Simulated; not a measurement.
# Calculated records

### W2COS MXene bilayer (AB) in a perpendicular field

The cell holds 10 atoms: 2 S, 4 W, 2 C and 2 O. Its edges and angles: a = 3.166 Å, b = 3.166 Å, c = 31.056 Å, α = 90.0°, β = 90.0°, γ = 120.0°. Regions: layer 1: W2COS MXene, 5 atoms (1 S, 2 W, 1 C and 1 O); layer 2: W2COS MXene, 5 atoms (1 S, 2 W, 1 C and 1 O). Vacuum lies along c.

```yaml
method: plane-wave DFT, r2SCAN-D4, built-in PAW (and 1 further level or step)
program: unnamed code
settings_of_one_run: cutoff 500 eV, 18×18×1 k-mesh, smearing width 0.02585 eV, 2 layers, stack W2COS MXene bilayer (AB), PAW set soft 2
cost: 8 runs, 12 min in all on 4 threads of Intel Xeon Platinum 8488C (Sapphire Rapids), shared host (the runs of this entry)
notes: The program’s warnings: xc potential rough in thin density. There is no gap over 0.03 eV, with or without the field. The main runs have no spin polarisation; a magnetic state could lie lower and would change these results. Spin-orbit coupling is left out, which matters for the bands of elements this heavy. The MXene’s terminations sit over the metal atoms of its far layer; the site over carbon or nitrogen, which some compounds prefer, was not run.
gap_without_field: none
work_function_upper_face: 5.88 eV
step_between_the_vacuum_levels: 0.796 eV
equivalent_conductor_thickness_atoms_held: 14.5 Å
```

The induced dipole equals that of a perfect conductor 14.45 Å thick, while the outer atoms lie 13.06 Å apart. The two faces differ: the vacuum level above lies 0.80 eV higher than the one below.

[Logs are printed without paths, hosts, clocks, repeated set-up lines and the standing remarks that a program may print on its own settings, such as how far it seeks lower states.]

[Hosts, paths, dates, database ids (printed as entryN), source tags and the programs' standing remarks are cut or masked in the printed files.]

[Maps of the electrostatic potential energy from the program leave out the sawtooth potential of an applied field or a dipole correction, so their vacuum need not be flat; planar profiles and work functions include it.]
